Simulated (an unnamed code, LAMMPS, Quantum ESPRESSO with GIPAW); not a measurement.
# 29Si and 27Al NMR of a model of silicon aluminium oxynitride glass, part 2 of 3

LAMMPS, the unnamed code and Quantum ESPRESSO with GIPAW; PBE.

So far: Making the glass; DFT relaxation.

## Step 3: Electric field gradients

Quadrupolar couplings follow from the ground-state density, with its shape near the nuclei restored by PAW, so they come from a single point.

This step: DFT, PBE, plane waves, PAW, scalar-relativistic, field gradients; PAW set soft_1, on the relaxed atoms.

The input, input.yaml:

```yaml
crystal:
  lattice:
    - [7.23225502, -0.25454351, -0.03581502]
    - [-0.25454351, 7.3641904, -0.00458879]
    - [-0.03581502, -0.00458879, 7.24461097]
  atoms:
    - { symbol: Si, position: [0.9978128, 0.67554608, 0.22294612] }
    - { symbol: Si, position: [0.29319649, 0.15347643, 0.28263985] }
    - { symbol: Si, position: [0.04763955, 0.1980883, 0.95545549] }
    - { symbol: Si, position: [0.35136564, 0.74557538, 0.43073972] }
    - { symbol: Si, position: [0.69394599, 0.07263311, 0.83230422] }
    - { symbol: Si, position: [0.63563596, 0.45421468, 0.30329201] }
    - { symbol: Si, position: [0.7511295, 0.74914915, 0.56150371] }
    - { symbol: Si, position: [0.4224372, 0.33638749, 0.94704648] }
    - { symbol: Si, position: [0.77278043, 0.50220931, 0.9057347] }
    - { symbol: Al, position: [0.06483441, 0.80525518, 0.82084062] }
    - { symbol: Al, position: [0.30146432, 0.05720999, 0.67840228] }
    - { symbol: Ca, position: [0.02660648, 0.36217297, 0.58063071] }
    - { symbol: Ca, position: [0.75858949, 0.05945688, 0.27125333] }
    - { symbol: O, position: [0.28418423, 0.21590673, 0.49843955] }
    - { symbol: O, position: [0.38253283, 0.94132089, 0.31237049] }
    - { symbol: O, position: [0.74909476, 0.93859296, 0.99393838] }
    - { symbol: O, position: [0.20486111, 0.37454876, 0.89413713] }
    - { symbol: O, position: [0.54868866, 0.51478098, 0.87537086] }
    - { symbol: O, position: [0.28280441, 0.80873936, 0.63976048] }
    - { symbol: O, position: [0.11173347, 0.75013745, 0.04785921] }
    - { symbol: O, position: [0.17437926, 0.60292126, 0.3570478] }
    - { symbol: O, position: [0.75230113, 0.32833459, 0.43754386] }
    - { symbol: O, position: [0.69393138, 0.95508586, 0.62383943] }
    - { symbol: O, position: [0.90286768, 0.80283693, 0.38844457] }
    - { symbol: "N", position: [0.55992535, 0.63996534, 0.439249] }
    - { symbol: "N", position: [0.83762184, 0.2797968, 0.87116629] }
    - { symbol: "N", position: [0.07495971, 0.04591731, 0.78287011] }
    - { symbol: "N", position: [0.8077779, 0.54347956, 0.14303087] }
    - { symbol: "N", position: [0.8758434, 0.6401948, 0.7302056] }
    - { symbol: "N", position: [0.47662288, 0.14380364, 0.83778833] }
    - { symbol: "N", position: [0.08386843, 0.15532026, 0.18135523] }
    - { symbol: "N", position: [0.46601232, 0.31143358, 0.18498958] }
  symmetry: { detect: false }
kpoints:
  mp_grid: { grid: [2, 2, 2] }
scf:
  occupations: { method: fixed }
hamiltonian:
  xc: pbe
  pseudopotentials: { kind: paw, frozen_core: stored, paw: { folder: soft_1 } }
output:
  forces: true
  stress: true
  efg:
    quadrupole_moments_barn: { Al: 0.1466, Ca: -0.0408, O: -0.02558, "N": 0.02044 }
  write_density: true
  write_potential: true
  elf: true
  volumetric_format: npy
```

Launch:

```console
dft run input.yaml --threads 4 --pin off --max-ram 14336MiB --backend cpu --events-out ev --progress --plain --runs-dir out
```

The log of the run:

```text
[... set-up, SCF cycles and energies left out ...]
--- PAW observables at the nuclei: V_zz in 10²¹ V/m², potentials from the cell's mean, atoms counted from 1 ---
  atom   1  Si V_zz =    +4.879052   η = 0.4392   by run symmetry: not_imposed
            electrostatic potential = -1356.728432 V   contact ρ = none
  atom   2  Si V_zz =    -4.442508   η = 0.6210   by run symmetry: not_imposed
            electrostatic potential = -1357.368236 V   contact ρ = none
  atom   3  Si V_zz =    -5.215512   η = 0.9597   by run symmetry: not_imposed
            electrostatic potential = -1358.271303 V   contact ρ = none
  atom   4  Si V_zz =    -2.325684   η = 0.2542   by run symmetry: not_imposed
            electrostatic potential = -1356.147756 V   contact ρ = none
  atom   5  Si V_zz =    -4.906338   η = 0.4563   by run symmetry: not_imposed
            electrostatic potential = -1357.840299 V   contact ρ = none
  atom   6  Si V_zz =    -1.640886   η = 0.7727   by run symmetry: not_imposed
            electrostatic potential = -1357.225724 V   contact ρ = none
  atom   7  Si V_zz =    -3.150797   η = 0.8479   by run symmetry: not_imposed
            electrostatic potential = -1356.415668 V   contact ρ = none
  atom   8  Si V_zz =    -1.773216   η = 0.2481   by run symmetry: not_imposed
            electrostatic potential = -1357.698518 V   contact ρ = none
  atom   9  Si V_zz =    +1.675256   η = 0.6256   by run symmetry: not_imposed
            electrostatic potential = -1357.248347 V   contact ρ = none
  atom  10  Al V_zz =    +5.894488   η = 0.5645   by run symmetry: not_imposed   C_q = +20.8946 MHz
            electrostatic potential = -1228.337685 V   contact ρ = none
  atom  11  Al V_zz =    +3.025474   η = 0.8202   by run symmetry: not_imposed   C_q = +10.7246 MHz
            electrostatic potential = -1229.244199 V   contact ρ = none
  atom  12  Ca V_zz =    -4.868718   η = 0.4777   by run symmetry: not_imposed   C_q = +4.8032 MHz
            electrostatic potential = -2214.307598 V   contact ρ = none
  atom  13  Ca V_zz =    -6.032895   η = 0.1302   by run symmetry: not_imposed   C_q = +5.9517 MHz
            electrostatic potential = -2214.647802 V   contact ρ = none
  atom  14  O  V_zz =    +4.743349   η = 0.8356   by run symmetry: not_imposed   C_q = -2.9339 MHz
            electrostatic potential = -621.950408 V   contact ρ = none
  atom  15  O  V_zz =   +10.418107   η = 0.3071   by run symmetry: not_imposed   C_q = -6.4438 MHz
            electrostatic potential = -621.006886 V   contact ρ = none
  atom  16  O  V_zz =    +4.505281   η = 0.2221   by run symmetry: not_imposed   C_q = -2.7866 MHz
            electrostatic potential = -623.336538 V   contact ρ = none
  atom  17  O  V_zz =    -6.578453   η = 0.9025   by run symmetry: not_imposed   C_q = +4.0689 MHz
            electrostatic potential = -621.446822 V   contact ρ = none
  atom  18  O  V_zz =    -6.612042   η = 0.9519   by run symmetry: not_imposed   C_q = +4.0897 MHz
            electrostatic potential = -621.596046 V   contact ρ = none
  atom  19  O  V_zz =    -6.831832   η = 0.9776   by run symmetry: not_imposed   C_q = +4.2256 MHz
            electrostatic potential = -620.989631 V   contact ρ = none
  atom  20  O  V_zz =    +8.002649   η = 0.0422   by run symmetry: not_imposed   C_q = -4.9498 MHz
            electrostatic potential = -622.137876 V   contact ρ = none
  atom  21  O  V_zz =    +9.548966   η = 0.7974   by run symmetry: not_imposed   C_q = -5.9062 MHz
            electrostatic potential = -620.790666 V   contact ρ = none
  atom  22  O  V_zz =    +5.049278   η = 0.6230   by run symmetry: not_imposed   C_q = -3.1231 MHz
            electrostatic potential = -622.571709 V   contact ρ = none
  atom  23  O  V_zz =    +9.349311   η = 0.3333   by run symmetry: not_imposed   C_q = -5.7828 MHz
            electrostatic potential = -621.016667 V   contact ρ = none
  atom  24  O  V_zz =    +9.288880   η = 0.6555   by run symmetry: not_imposed   C_q = -5.7454 MHz
            electrostatic potential = -620.849042 V   contact ρ = none
  atom  25  N  V_zz =    -6.162834   η = 0.1268   by run symmetry: not_imposed   C_q = -3.0459 MHz
            electrostatic potential = -513.232580 V   contact ρ = none
  atom  26  N  V_zz =    -3.893421   η = 0.3432   by run symmetry: not_imposed   C_q = -1.9243 MHz
            electrostatic potential = -514.047486 V   contact ρ = none
  atom  27  N  V_zz =    +1.773490   η = 0.4860   by run symmetry: not_imposed   C_q = +0.8765 MHz
            electrostatic potential = -515.463649 V   contact ρ = none
  atom  28  N  V_zz =    -5.882076   η = 0.0553   by run symmetry: not_imposed   C_q = -2.9071 MHz
            electrostatic potential = -513.831843 V   contact ρ = none
  atom  29  N  V_zz =    -3.748596   η = 0.9842   by run symmetry: not_imposed   C_q = -1.8527 MHz
            electrostatic potential = -513.545433 V   contact ρ = none
  atom  30  N  V_zz =    -3.160632   η = 0.9951   by run symmetry: not_imposed   C_q = -1.5621 MHz
            electrostatic potential = -514.977758 V   contact ρ = none
  atom  31  N  V_zz =    -3.780478   η = 0.8274   by run symmetry: not_imposed   C_q = -1.8685 MHz
            electrostatic potential = -514.999314 V   contact ρ = none
  atom  32  N  V_zz =    -4.595832   η = 0.5934   by run symmetry: not_imposed   C_q = -2.2714 MHz
            electrostatic potential = -513.556081 V   contact ρ = none
--- Band table (eV; the first three rows and the last of 8) ---
[...]
```

The job ended after 13 s (4 threads of Arm Neoverse V1, shared host; peak memory 1.3 GiB).

The largest coupling is 20.9 MHz, on Al10 (Al[4]).

ELF in the ac plane at fractional y = 0.046, with atoms of Si and Al and Ca and N within 0.2 Å of it. It is the smooth field of the valence electrons, not physical close to the nuclei.

Ten even steps from '_' (0.01) to '@' (0.85), each cell a mean:
```
--====::..____==**##++--::**%%%%**--....
##%%##**--....**%%@@%%**----**##++::..--
@@%%%%%%**::::##@@@@@@%%==::------....**
%%--++@@%%--::%%@@@@%%%%==::::..::..--%%
%%--++@@%%::..**@@%%##++::--====::..--@@
@@%%@@@@##____..****--..--##%%##--__::%%
@@@@@@##::______..::....++%%@@%%++....**
++**==::______________::##@@@@%%**..__::
..........::::..______::**%%@@%%++..____
______..::--::..______..==****==::______
______..::::........______....__________
________....::--====::______--==--______
..........--**####**--____**@@@@%%==____
==++++--::==%%@@%%##==__::@@@@@@@@%%....
%%%%%%**==--##%%##++::__--@@@@@@@@%%..--
@@@@@@%%++--==++==::..__::%%@@@@@@**..++
@@@@%%##++--::::..________::++**++..__++
##%%##**==::______________....::..____--
==++==--::______________..==****++--....
::::::..______..::::..__::**%%%%##==....
```
Columns run along a (7.2 Å), rows up along c (7.2 Å). Atoms in or near the plane, at fractional coordinates: Si at (0.69, 0.83), Al at (0.30, 0.68), Ca at (0.76, 0.27), N at (0.07, 0.78).

Valence density in the ac plane at fractional y = 0.046, with atoms of Si and Al and Ca and N within 0.2 Å of it. It is the smooth field of the valence electrons, not physical close to the nuclei.

Ten steps, logarithmic in the rise over the least value, from '_' (0.0 e/Å³) to '@' (6.2 e/Å³), each cell a mean:
```
------::..____..::::::::--==++**++--::::
==++==--::....::========--==++++==--::--
**####++--::::--++++++++==----==--::::==
##%%%%**==--::==++++++++==::::----::--++
##%%%%##++--::--==++====--====--::::::++
**####**==::..::----------++++==--..::==
========--......::::..::==****++--....::
..::::::::............::==****++--..__..
____....::::::::..____..--==++==::..____
______..::::::::..______::----::..______
______..::::::::::..______..::....______
______..::::------::..____::--==--..____
__......::--==++++--::....==**##**==..__
::::::::--==++**++==::..--**@@@@%%**::..
--====------++++++--::..--##@@@@@@**--::
==++++==------==--::....::**%%@@%%++::--
==++====--::::::....____..--++**++--::--
--====--::....__________..::------::..::
::----::..______________..--======::..::
::::::....______........::==++++==--::::
```
Columns run along a (7.2 Å), rows up along c (7.2 Å). Atoms in or near the plane, at fractional coordinates: Si at (0.69, 0.83), Al at (0.30, 0.68), Ca at (0.76, 0.27), N at (0.07, 0.78).

## Step 4: Ground state in pw.x

gipaw.x reads the ground state of pw.x, so the SCF is repeated there with files that carry the core reconstruction and a tight threshold.

A patched development version of Quantum ESPRESSO. The PAW files were made with ld1.x from the pslibrary 1.0.0 recipes, with GIPAW reconstruction switched on.

The input, run_scf.py:

```
from ase import Atoms
from ase.calculators.espresso import Espresso, EspressoProfile

atoms = Atoms(
    ['Si', 'Si', 'Si', 'Si', 'Si', 'Si', 'Si', 'Si', 'Si', 'Al', 'Al', 'Ca', 'Ca', 'O', 'O', 'O', 'O', 'O', 'O', 'O', 'O', 'O', 'O', 'O', 'N', 'N', 'N', 'N', 'N', 'N', 'N', 'N'],
    cell=[
        [7.23225502, -0.25454351, -0.03581502],
        [-0.25454351, 7.36419040, -0.00458879],
        [-0.03581502, -0.00458879, 7.24461097],
    ],
    scaled_positions=[
        [0.99781280, 0.67554608, 0.22294612],
        [0.29319649, 0.15347643, 0.28263985],
        [0.04763955, 0.19808830, 0.95545549],
        [0.35136564, 0.74557538, 0.43073972],
        [0.69394599, 0.07263311, 0.83230422],
        [0.63563596, 0.45421468, 0.30329201],
        [0.75112950, 0.74914915, 0.56150371],
        [0.42243720, 0.33638749, 0.94704648],
        [0.77278043, 0.50220931, 0.90573470],
        [0.06483441, 0.80525518, 0.82084062],
        [0.30146432, 0.05720999, 0.67840228],
        [0.02660648, 0.36217297, 0.58063071],
        [0.75858949, 0.05945688, 0.27125333],
        [0.28418423, 0.21590673, 0.49843955],
        [0.38253283, 0.94132089, 0.31237049],
        [0.74909476, 0.93859296, 0.99393838],
        [0.20486111, 0.37454876, 0.89413713],
        [0.54868866, 0.51478098, 0.87537086],
        [0.28280441, 0.80873936, 0.63976048],
        [0.11173347, 0.75013745, 0.04785921],
        [0.17437926, 0.60292126, 0.35704780],
        [0.75230113, 0.32833459, 0.43754386],
        [0.69393138, 0.95508586, 0.62383943],
        [0.90286768, 0.80283693, 0.38844457],
        [0.55992535, 0.63996534, 0.43924900],
        [0.83762184, 0.27979680, 0.87116629],
        [0.07495971, 0.04591731, 0.78287011],
        [0.80777790, 0.54347956, 0.14303087],
        [0.87584340, 0.64019480, 0.73020560],
        [0.47662288, 0.14380364, 0.83778833],
        [0.08386843, 0.15532026, 0.18135523],
        [0.46601232, 0.31143358, 0.18498958],
    ],
    pbc=True,
)
atoms.calc = Espresso(
    profile=EspressoProfile(command='mpirun -np 4 pw.x -nk 2', pseudo_dir='./'),
    pseudopotentials={
        'Si': 'Si.pbe-n-kjpaw_psl.1.0.0-gipaw.UPF',
        'Al': 'Al.pbe-n-kjpaw_psl.1.0.0-gipaw.UPF',
        'Ca': 'Ca.pbe-spn-kjpaw_psl.1.0.0-gipaw.UPF',
        'O': 'O.pbe-n-kjpaw_psl.1.0.0-gipaw.UPF',
        'N': 'N.pbe-n-kjpaw_psl.1.0.0-gipaw.UPF',
    },
    input_data={
        'control': {'calculation': 'scf', 'prefix': 'x', 'outdir': './tmp/'},
        'system': {'ecutwfc': 50, 'ecutrho': 340, 'nbnd': 84, 'nosym': True},
        'electrons': {'conv_thr': 1.0e-09, 'mixing_beta': 0.7, 'electron_maxstep': 100},
    },
    kpts=(2, 2, 2),
    koffset=(1, 1, 1),
)
print('energy', atoms.get_potential_energy(), 'eV')
```

Launch:

```console
python run_scf.py
```

The log of the run:

```text
Warning: card &CELL ignored
Warning: card &FCP ignored
Warning: card &RISM ignored

     bravais-lattice index     =            0
     lattice parameter (alat)  =      13.6756  a.u.
     unit-cell volume          =    2600.5837 (a.u.)^3
     number of atoms/cell      =           32
     number of atomic types    =            5
     number of electrons       =       168.00
     number of Kohn-Sham states=           84
     kinetic-energy cutoff     =      50.0000  Ry
     charge density cutoff     =     340.0000  Ry
     scf convergence threshold =      1.0E-09
     mixing beta               =       0.7000
     number of iterations used =            8  plain     mixing
     Exchange-correlation= SLA-PW-PBX-PBC
                           (   1   4   3   4   0   0   0)
[...]
Si                4.00    28.08500     Si( 1.00)
     Al                3.00    26.98154     Al( 1.00)
     Ca               10.00    40.07800     Ca( 1.00)
     O                 6.00    15.99900     O ( 1.00)
     N                 5.00    14.00700     N ( 1.00)

     No symmetry found
[...]
number of k points=     4
[...]
Dense  grid:   275319 G-vectors     FFT dimensions: (  81,  81,  81)

     Smooth grid:   124229 G-vectors     FFT dimensions: (  64,  64,  64)

     Check: negative core charge=   -0.000004

     Initial potential from superposition of free atoms

     starting charge     167.9806, renormalised to     168.0000
     Starting wfcs are  136 randomized atomic wfcs

     Self-consistent Calculation

     iteration #  1     ecut=    50.00 Ry     beta= 0.70
     Davidson diagonalization with overlap
     ethr =  1.00E-02,  avg # of iterations =  2.0

     total energy              =   -1447.60089825 Ry
     estimated scf accuracy    <      10.60580609 Ry

     iteration #  2     ecut=    50.00 Ry     beta= 0.70
     Davidson diagonalization with overlap
     ethr =  6.31E-03,  avg # of iterations =  6.5

     total energy              =   -1452.10302680 Ry
     estimated scf accuracy    <       7.15422547 Ry

     iteration #  3     ecut=    50.00 Ry     beta= 0.70
     Davidson diagonalization with overlap
     ethr =  4.26E-03,  avg # of iterations =  2.0

     total energy              =   -1452.85079896 Ry
     estimated scf accuracy    <       1.07879503 Ry

     iteration #  4     ecut=    50.00 Ry     beta= 0.70
     Davidson diagonalization with overlap
     ethr =  6.42E-04,  avg # of iterations =  7.0

     total energy              =   -1453.66404552 Ry
     estimated scf accuracy    <       0.57129343 Ry

     iteration #  5     ecut=    50.00 Ry     beta= 0.70
     Davidson diagonalization with overlap
     ethr =  3.40E-04,  avg # of iterations =  2.0

     total energy              =   -1453.55655113 Ry
     estimated scf accuracy    <       0.22567209 Ry

     iteration #  6     ecut=    50.00 Ry     beta= 0.70
     Davidson diagonalization with overlap
     ethr =  1.34E-04,  avg # of iterations = 12.8

     total energy              =   -1453.81863799 Ry
     estimated scf accuracy    <       2.41940255 Ry

[...]
total energy              =   -1453.70863034 Ry
[...]
iteration # 26     ecut=    50.00 Ry     beta= 0.70
     Davidson diagonalization with overlap
     ethr =  9.51E-12,  avg # of iterations =  4.5

     total energy              =   -1453.70863034 Ry
     estimated scf accuracy    <          5.0E-09 Ry

     iteration # 27     ecut=    50.00 Ry     beta= 0.70
     Davidson diagonalization with overlap
     ethr =  2.97E-12,  avg # of iterations =  5.8

     total energy              =   -1453.70863034 Ry
     estimated scf accuracy    <          1.0E-09 Ry

     iteration # 28     ecut=    50.00 Ry     beta= 0.70
     Davidson diagonalization with overlap
     ethr =  6.07E-13,  avg # of iterations =  4.0

     End of self-consistent calculation
     [one-electron energies left out]

!    total energy              =   -1453.70863034 Ry
     total all-electron energy =    -11448.355103 Ry
     estimated scf accuracy    <          3.7E-10 Ry

     The total energy is the sum of the following terms:
     one-electron contribution =    -247.11320717 Ry
     hartree contribution      =     223.06805542 Ry
     xc contribution           =    -216.65830739 Ry
     ewald contribution        =    -534.45976168 Ry
     one-center paw contrib.   =    -678.54540953 Ry

     convergence has been achieved in  28 iterations
[...]
JOB DONE.
```

[end of part 2 of 3]

[Banner, clock, file and message-heading lines were taken out of the pw.x and gipaw.x logs.]

[Logs are printed without paths, hosts, clocks, repeated set-up lines and the standing remarks that a program may print on its own settings, such as how far it seeks lower states.]

[Hosts, paths, dates, database ids (printed as entryN), source tags and the programs' standing remarks are cut or masked in the printed files.]

[Where a shifted k mesh is named, it is that of the shielding runs; field gradients and relaxations by the unnamed code can have run on the unshifted mesh.]

[This study's Quantum ESPRESSO runs used a patched development version (8.0dev).]
